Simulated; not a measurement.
# Generalised stacking fault on (110) of a KCl-RbCl solid solution (80 atoms): cheaper and dearer calculations compared, part 2 of 3

One fixed geometry of generalised stacking fault on (110) of a KCl-RbCl solid solution (80 atoms) is solved on a ladder of settings. A setting counts as converged where the r.m.s. difference of forces stays under 1 % of the r.m.s. force.

Kohn-Sham DFT, PBE, PAW (set soft_2), plane waves.

The cell: 13 Rb, 40 Cl and 27 K. The host structure and its lattice constant were typed by rule, without a check against the phase diagram.

So far. Step 4 (Functional RPBE): Forces differ from the reference by 6.2 meV/Å r.m.s., 2.3 % of their size; the pressure by +2.4 GPa and the gap by +0.33 eV. Step 5 (K-mesh 3×2×2): Forces differ from the reference by 0.81 meV/Å r.m.s., 0.29 % of their size, well within a tolerance of 1 %; the energy by -1.4 meV/atom, the pressure by -0.031 GPa and the gap by -0.0066 eV. It took 3.7 min and 7 cycles; the reference's time can't be set against it, since the two runs asked for unlike analyses.

**6. RPW86 exchange with PBE correlation+rVV10**

The model changes to rPW86 exchange with PBE correlation+rVV10: the semilocal functional is swapped along with the treatment of dispersion, so the differences belong to both.

This step: Kohn-Sham DFT, rPW86 exchange with PBE correlation+rVV10, PAW (set soft_2), plane waves.

The input, input.yaml:

```yaml
crystal:
  lattice:
    - [7.3394, 0.0, 0.0]
    - [0.0, 10.37948, 0.0]
    - [1.83485, 0.0, 26.0487]
  atoms:
    [... the 80 atom lines of step 2 ...]
kpoints:
  mp_grid: { grid: [2, 1, 1] }
hamiltonian:
  xc: { exchange: rpw86, correlation: pbe }
  dispersion: rvv10
scf:
  occupations: { method: fermi_dirac, width: 0.025 }
output:
  forces: true
  stress: true
  populations: true
  dos:
    method: { smearing: { sigma: 0.08 } }
    de: 0.1
    projected: { site_lists: { Cl: [Cl], K: [K], Rb: [Rb] } }
  eigenvalues: true
```

Launch:

```sh
$ dft run input.yaml --threads 8 --pin off --max-ram 15872MiB --backend cpu --events-out ev --progress --plain --runs-dir out
```

Numbers of over 12 decimals in the logs are rounded to 6 here.

Log:

```text
[...]
Crystal: 80 atoms, lattice volume = 1984.368 Å³
Basis set: ecut = 420 eV, 38807 PW (Γ), exchange–correlation on 120×160×400 points (8 copies of the dense FFT grid, shifted against one another)
Bands: 400, of which v1, the nominal top of the filled ones, is band 320 counted from 1 (319 counted from 0)
Symmetry: 1 space group operations
[...]
k-points: 2
[... 4 lines on functional and potentials left out ...]
rVV10 density: all electrons in the spheres
[...]
SCF iter   1: F=—  HF=-128743.014333 eV  |F-HF|=—  |Δ(HF+E_count)|=         —  Δρ=2.75e-3  dr2=1.71e-1  ethr=1.77e-3  ⟨swp⟩=13.0  Hψ=4565  notcnv=0  defer=21
[...]
SCF iter   6: F=—  HF=-128742.961924 eV  |F-HF|=—  |Δ(HF+E_count)|=   4.11e-7  Δρ=3.17e-6  dr2=2.62e-7  ethr=5.18e-10  ⟨swp⟩=2.0  Hψ=1130  notcnv=0  defer=150
SCF iter   7: F=-128742.961924 eV  HF=-128742.961924 eV  |F-HF|=1.06e-9  |Δ(HF+E_count)|=   3.74e-8  Δρ=5.94e-7  dr2=7.64e-9  ethr=1.56e-11  ⟨swp⟩=13.5  Hψ=4489  notcnv=0
SCF 1 converged in 7 iterations: F = -128742.961924 eV  dr2 = 7.64e-9
[...]
SCF converged after 7 iterations
Free energy (F): -128742.961924 eV
[...]
Internal energy: -128742.961924 eV  (E = F + TS)
E sigma→0 (E₀):  -128742.961924 eV
Fermi energy:    6.200212 eV
[...]
Σ components = -128742.961924   (vs F -128742.961924, Δ=0.00e0)
--- Forces (eV/Å), atoms counted from 1 ---
  atom   1  Rb     0.03890876    -0.02578501    -1.33123876
  atom   2  Cl    -0.18156230    -0.17112885     0.69250628
  atom   3  K     -0.02802223     0.00068577    -0.99251370
  atom   4  Cl     0.19507544    -0.13321082     1.31345101
[...]
atom  80  Cl    -0.03794215    -0.18832008    -0.73909674
  max |Σ_I F_I| component: 9.75e-4 eV/Å
--- Stress (GPa, compression-positive) ---
        3.695318       0.008698       0.004545
        0.008698       3.179583      -0.003631
        0.004545      -0.003631       5.249094
  P = ⅓ Tr σ = 4.0413 GPa (40.413 kbar)
--- Band table (eV) ---
[...]
--- Löwdin populations: 80 sites ---
  site symbol       q [e]
     0     Rb      8.1978
     1     Cl      7.6860
     2      K      8.2534
[...]
79     Cl      7.6870
  spilling = 0.004680 (of n_electrons = 640.000000)
```

Wall time 46 s (8 threads of Arm Neoverse V2, shared host); peak memory 7.5 GiB; 5.9 min of CPU time.

Keys that differ from the reference: hamiltonian.dispersion = "rvv10", hamiltonian.xc removed, hamiltonian.xc.correlation = "pbe" and hamiltonian.xc.exchange = "rpw86".

Forces differ from the reference by 20 meV/Å r.m.s., 7.2 % of their size; the pressure by -1.4 GPa and the gap by -0.31 eV.

**7. A run with a doubtful setting**

A doubtful change is made on purpose, to see how the program answers.

This step: Kohn-Sham DFT, PBE, PAW (set soft_2), localised support functions (normal).

input.yaml, the sections that differ from step 6:

```yaml
hamiltonian:
  xc: pbe
scf:
  occupations: { method: fermi_dirac, width: 0.025 }
  eigensolver: { kind: { support_functions: { accuracy: normal } } }
  mixing: { beta: 0.2 }
  max_iter: 100
output:
  forces: true
# crystal, kpoints: as in step 6
```

Log:

```text
Error: YAML parse error: error: line 93 column 47: unknown variant `normal`, expected one of low, medium, high
  --> <input>:93:47
   |
91 | scf:
92 |   occupations: { method: fermi_dirac, width: 0.025 }
93 |   eigensolver: { kind: { support_functions: { accuracy: normal } } }
   |                                               ^ unknown variant `normal`, expected one of low, medium, high
94 |   mixing: { beta: 0.2 }
95 |   max_iter: 100
   |
```

Wall time 0.01 s (8 threads); peak memory 0.17 GiB.

The run ended with an error.

The program's message: “Error: YAML parse error: error: line 93 column 47: unknown variant `normal`, expected one of low, medium, high”

The fault in the input: an unknown accuracy word (support_functions.accuracy = "normal"). The fix is to type low, medium or high.

**8. Changed: basis.ecutwfc = "800 eV"**

Changed here: basis.ecutwfc = "800 eV".

This step: Kohn-Sham DFT, PBE, PAW (set soft_2), plane waves.

input.yaml, the sections that differ from step 7:

```yaml
scf:
  occupations: { method: fermi_dirac, width: 0.025 }
output:
  forces: true
  stress: true
  populations: true
  dos:
    method: { smearing: { sigma: 0.08 } }
    de: 0.1
    projected: { site_lists: { Cl: [Cl], K: [K], Rb: [Rb] } }
  eigenvalues: true
basis:
  ecutwfc: "800 eV"
# crystal, kpoints, hamiltonian: as in step 7
```

Log:

```text
[...]
Crystal: 80 atoms, lattice volume = 1984.368 Å³
Basis set: ecut = 800 eV, 101859 PW (Γ), exchange–correlation on 144×192×486 points (8 copies of the dense FFT grid, shifted against one another)
Bands: 400, of which v1, the nominal top of the filled ones, is band 320 counted from 1 (319 counted from 0)
Symmetry: 1 space group operations
[...]
k-points: 2
[...]
SCF iter   1: F=—  HF=-127320.185490 eV  |F-HF|=—  |Δ(HF+E_count)|=         —  Δρ=4.26e-4  dr2=1.32e-2  ethr=1.77e-3  ⟨swp⟩=12.0  Hψ=4901  notcnv=0  defer=35
[...]
SCF iter   7: F=-127320.128663 eV  HF=-127320.128663 eV  |F-HF|=1.70e-8  |Δ(HF+E_count)|=   2.49e-8  Δρ=1.64e-6  dr2=3.64e-8  ethr=1.56e-11  ⟨swp⟩=14.5  Hψ=4513  notcnv=0
SCF 1 converged in 7 iterations: F = -127320.128663 eV  dr2 = 3.64e-8
[...]
SCF converged after 7 iterations
Free energy (F): -127320.128663 eV
[...]
Internal energy: -127320.128663 eV  (E = F + TS)
E sigma→0 (E₀):  -127320.128663 eV
Fermi energy:    6.424046 eV
[...]
--- Forces (eV/Å), atoms counted from 1 ---
  atom   1  Rb     0.03784838    -0.02551157    -1.23759404
  atom   2  Cl    -0.16539694    -0.16097121     0.65385218
  atom   3  K     -0.02796547     0.00061285    -0.92893352
  atom   4  Cl     0.17772208    -0.12608878     1.22203590
  atom   5  K      0.02476720     0.03186230    -0.88936621
  atom   6  Cl    -0.07247775     0.19592839     0.73433224
  atom   7  K      0.00509786     0.02481268    -0.85322561
  atom   8  Cl     0.05749578     0.15345006     0.74512293
  atom   9  K     -0.00367701    -0.01072864     1.02589101
  atom  10  Cl    -0.21029777     0.17116279     0.14412676
  atom  11  Rb     0.03084000     0.01030390     1.46123491
  atom  12  Cl     0.18447486     0.15033773     0.16146413
  atom  13  K     -0.03131252     0.04893357    -0.00733117
  atom  14  Cl    -0.19979277     0.09068957    -0.08483752
[...]
atom  79  Rb    -0.02580323     0.02456866    -0.02083209
  atom  80  Cl    -0.03738465    -0.17580799    -0.69515143
  max |Σ_I F_I| component: 1.16e-5 eV/Å
--- Stress (GPa, compression-positive) ---
        5.183804       0.007830       0.004348
        0.007830       4.667412      -0.003078
        0.004348      -0.003078       6.599234
  P = ⅓ Tr σ = 5.4835 GPa (54.835 kbar)
--- Band table (eV) ---
[...]
--- Löwdin populations: 80 sites ---
  site symbol       q [e]
     0     Rb      8.1931
     1     Cl      7.6980
     2      K      8.2456
[...]
79     Cl      7.6990
  spilling = 0.004388 (of n_electrons = 640.000000)
```

Elapsed: 1.9 min, on 8 threads; peak memory 11 GiB.

Forces differ from the reference by 0.02 meV/Å r.m.s., 0.0073 % of their size, well within a tolerance of 1 %; the energy by -0.10 meV/atom. It took 1.9 min and 7 cycles; the reference's time can't be set against it, since the two runs asked for unlike analyses.

**9. What each setting buys**

Differences are against the plane-wave reference (Kohn-Sham DFT, PBE, PAW (set soft_2), plane waves), whose r.m.s. force component is 0.274 eV/Å. Energies are set beside the reference only for runs with its functional, potentials and electron count. Times are for 8 threads of Arm Neoverse V2, shared host. The reference's time includes grids, which some other runs skip.

| run | Δ force, r.m.s. (meV/Å) | share of r.m.s. force (%) | Δ energy (meV/atom) | Δ pressure (GPa) | Δ gap (eV) | cycles | time | host memory (GiB) |
| --- | --- | --- | --- | --- | --- | --- | --- | --- |
| reference | - | - | - | - | - | 7 | 43 s | 6.8 |
| functional LDA | 22.0 | 8.01 | - | -4.40 | -0.448 | 7 | 40 s | 6.6 |
| functional RPBE | 6.22 | 2.27 | - | 2.43 | 0.328 | 7 | 41 s | 6.8 |
| k-mesh 3×2×2 | 0.807 | 0.294 | -1.35 | -0.0307 | -0.0066 | 7 | 3.7 min | 11 |
| rPW86 exchange with PBE correlation+rVV10 | 19.6 | 7.15 | - | -1.44 | -0.309 | 7 | 46 s | 7.5 |
| basis.ecutwfc = "800 eV" | 0.02 | 0.0073 | -0.101 | -7.0e-4 | -3.0e-4 | 7 | 1.9 min | 11 |

**10. The reference in detail**

The comparisons rest on this run, so its electronic structure is set out here.

Neighbours are counted within 3.62 Å (Cl-K), 3.62 Å (Cl-Rb).

Length of the force by element and coordination:

| element | coordination | atoms | mean length of the force (eV/Å) | spread | least | most |
| --- | --- | --- | --- | --- | --- | --- |
| Cl | all | 40 | 0.368 | 0.308 | 0.123 | 1.58 |
| Cl | 7 | 8 | 0.905 | 0.312 | 0.606 | 1.58 |
| Cl | 8 | 32 | 0.234 | 0.067 | 0.123 | 0.358 |
| K | all | 27 | 0.239 | 0.363 | 0.0072 | 1.03 |
| K | 7 | 6 | 0.915 | 0.0674 | 0.826 | 1.03 |
| K | 8 | 21 | 0.0455 | 0.0209 | 0.0072 | 0.089 |
| Rb | all | 13 | 0.251 | 0.471 | 0.0237 | 1.46 |
| Rb | 7 | 2 | 1.35 | 0.112 | 1.24 | 1.46 |
| Rb | 8 | 11 | 0.0513 | 0.0174 | 0.0237 | 0.0768 |

Löwdin charges by element and coordination (they lack the spilled electrons, 0.035 e an atom on average):

| element | coordination | atoms | mean charge (e) | spread | least | most |
| --- | --- | --- | --- | --- | --- | --- |
| Cl | all | 40 | -0.699 | 8.0e-4 | -0.701 | -0.698 |
| Cl | 7 | 8 | -0.699 | 0.001 | -0.701 | -0.698 |
| Cl | 8 | 32 | -0.699 | 6.0e-4 | -0.701 | -0.698 |
| K | all | 27 | 0.756 | 0.0066 | 0.742 | 0.767 |
| K | 7 | 6 | 0.762 | 0.0045 | 0.754 | 0.767 |
| K | 8 | 21 | 0.754 | 0.0062 | 0.742 | 0.763 |
| Rb | all | 13 | 0.797 | 0.0058 | 0.787 | 0.807 |
| Rb | 7 | 2 | 0.805 | 0.0018 | 0.803 | 0.807 |
| Rb | 8 | 11 | 0.796 | 0.0051 | 0.787 | 0.804 |

States in the cell by windows of 1 eV, zero at the Fermi level; the larger projections on atomic orbitals stand beside the total:

| from (eV) | to (eV) | total | Cl p | Rb p | K p |
| --- | --- | --- | --- | --- | --- |
| -14 | -13 | 98.4 | 0.5 | 0.1 | 91.8 |
| -13 | -12 | 0.0 | 0.0 | 0.0 | 0.0 |
| -12 | -11 | 42.4 | 1.1 | 40.4 | 0.1 |
| -11 | -10 | 35.6 | 0.6 | 34.2 | 0.1 |
| -10 | -5 | 0.0 | 0.0 | 0.0 | 0.0 |
| -5 | -4 | 66.8 | 61.7 | 0.5 | 0.5 |
| -4 | -3 | 137.9 | 132.3 | 1.3 | 0.8 |
| -3 | -2 | 35.3 | 34.8 | 0.1 | 0.1 |
| -2 | 2 | 0.0 | 0.0 | 0.0 | 0.0 |
| 2 | 3 | 1.0 | 0.0 | 0.0 | 0.0 |
| 3 | 4 | 13.4 | 0.1 | 0.0 | 0.0 |
| 4 | 5 | 59.5 | 1.4 | 0.1 | 0.1 |

The curve was stored every 0.100 eV, coarse against its broadening of 0.08 eV, so these counts are rough.

Between -26 and -14 eV lie 144 more states.

The stored curve holds about 560 of the 640 electrons; the rest, give or take the few that broadening carries across the Fermi level, lie in deeper levels below its range.

The levels nearest the highest filled one (over half full), pooled over k-points and spins:

| level less the highest filled one (eV) | occupation |
| --- | --- |
| -0.104 | 2 |
| -0.0862 | 2 |
| -0.0367 | 2 |
| -0.036 | 2 |
| -0.0144 | 2 |
| 0 | 2 |
| 5.50 | 0 |
| 5.95 | 0 |
| 6.07 | 0 |
| 6.17 | 0 |
| 6.26 | 0 |
| 6.30 | 0 |

Electrostatic potential energy in the ca plane at fractional y = 0.000, with atoms of Rb and Cl and K within 0.2 Å of it. With pseudopotentials it is smooth inside the atoms' cores, unlike the true potential.

Ten even steps from '0' (-51 eV) to '9' (10 eV), each cell a mean:
```
00168999999998667899987799999899998522589999
00048999999996323689999999987668999877899988
00048999999985211489999999974236899999999864
31368999999996312589999999962114899999999720
87789999899998645799999999973114899999999600
99999985458999888999998999986447899999999710
99999961016999999999854589998888999989999852
99999961015999999999620159999999998634799987
88999984237999999999620049999999997301489999
55689998779999889999842269999999997200389999
00168999999998666899987789999899998522599999
00048999999996323689999999987668999877899998
00048999999985211489999999973236899999999876
31368999999996312589999999862114899999999742
87789999899998645799999999973114899999999731
99999985458999888999998999986447899999999741
99999961026999999999853589998888999988999874
99999961015999999999620159999999999644799988
88999973236999999999620049999999997301489999
65789998779999989999842269999999997200389999
```
Columns run along c (16.0 Å, from fractional 0.39 to 1.00 of the cell; values clipped at the 3rd and 97th percentile), rows up along a (7.3 Å). Atoms in or near the plane, at fractional coordinates: Rb at (0.00, 0.75), K at (0.00, 0.25), Rb at (0.40, 0.90), Cl at (0.50, 0.13), Rb at (0.40, 0.40), Cl at (0.50, 0.63), K at (0.60, 0.85), Cl at (0.70, 0.08), K at (0.60, 0.35), Cl at (0.70, 0.57), K at (0.80, 0.80), Cl at (0.90, 0.03), K at (0.80, 0.30), Cl at (0.90, 0.53).

Valence density in the ca plane at fractional y = 0.000, with atoms of Rb and Cl and K within 0.2 Å of it. It is the smooth field of the valence electrons, not physical close to the nuclei.

Ten even steps from '0' (0.0 e/Å³) to '9' (4.2 e/Å³), each cell a mean:
```
44420000000000221000012110000000001333310000
43430000000002686200000000001220000122100000
44430000000003898400000000015762000000000012
34310000000002698300000000027995100000000134
11100001110000344100000000016984000000000243
00000013321000000000011100002441000000000144
00000023232000000000123310000000000011000023
00000023033100000000232330000000001233100001
00000013332000000000231231000000001323310000
22100001211000000000133320000000002312310000
44420000000000232000012210000000001333210000
43430000000002686200000000001220000122100000
43430000000003899400000000015862000000000012
34310000000002698300000000027994100000000147
11100001110000243100000000016984000000000169
00000013321000000000011100002441000000000158
00000023232000000000123310000000000011000014
00000023033100000000232331000000001233100000
00000013332000000000231231000000001323310000
22100001221000000000133320000000001311310000
```
Columns run along c (16.0 Å, from fractional 0.39 to 1.00 of the cell), rows up along a (7.3 Å). Atoms in or near the plane, at fractional coordinates: Rb at (0.00, 0.75), K at (0.00, 0.25), Rb at (0.40, 0.90), Cl at (0.50, 0.13), Rb at (0.40, 0.40), Cl at (0.50, 0.63), K at (0.60, 0.85), Cl at (0.70, 0.08), K at (0.60, 0.35), Cl at (0.70, 0.57), K at (0.80, 0.80), Cl at (0.90, 0.03), K at (0.80, 0.30), Cl at (0.90, 0.53).

Forces differ by site in this geometry: Cl atoms with 7 neighbours bear 0.90 eV/Å on average, against 0.23 eV/Å for those with 8. Mean Löwdin charges: Cl -0.70, K +0.76, Rb +0.80 e (they miss 0.44 % of the electrons, so they add up to more than the cell's charge).

(Continued in part 3 of 3.)

[Logs are printed without paths, hosts, clocks, repeated set-up lines and the standing remarks that a program may print on its own settings, such as how far it seeks lower states.]

[Hosts, paths, dates, database ids (printed as entryN), source tags and the programs' standing remarks are cut or masked in the printed files.]
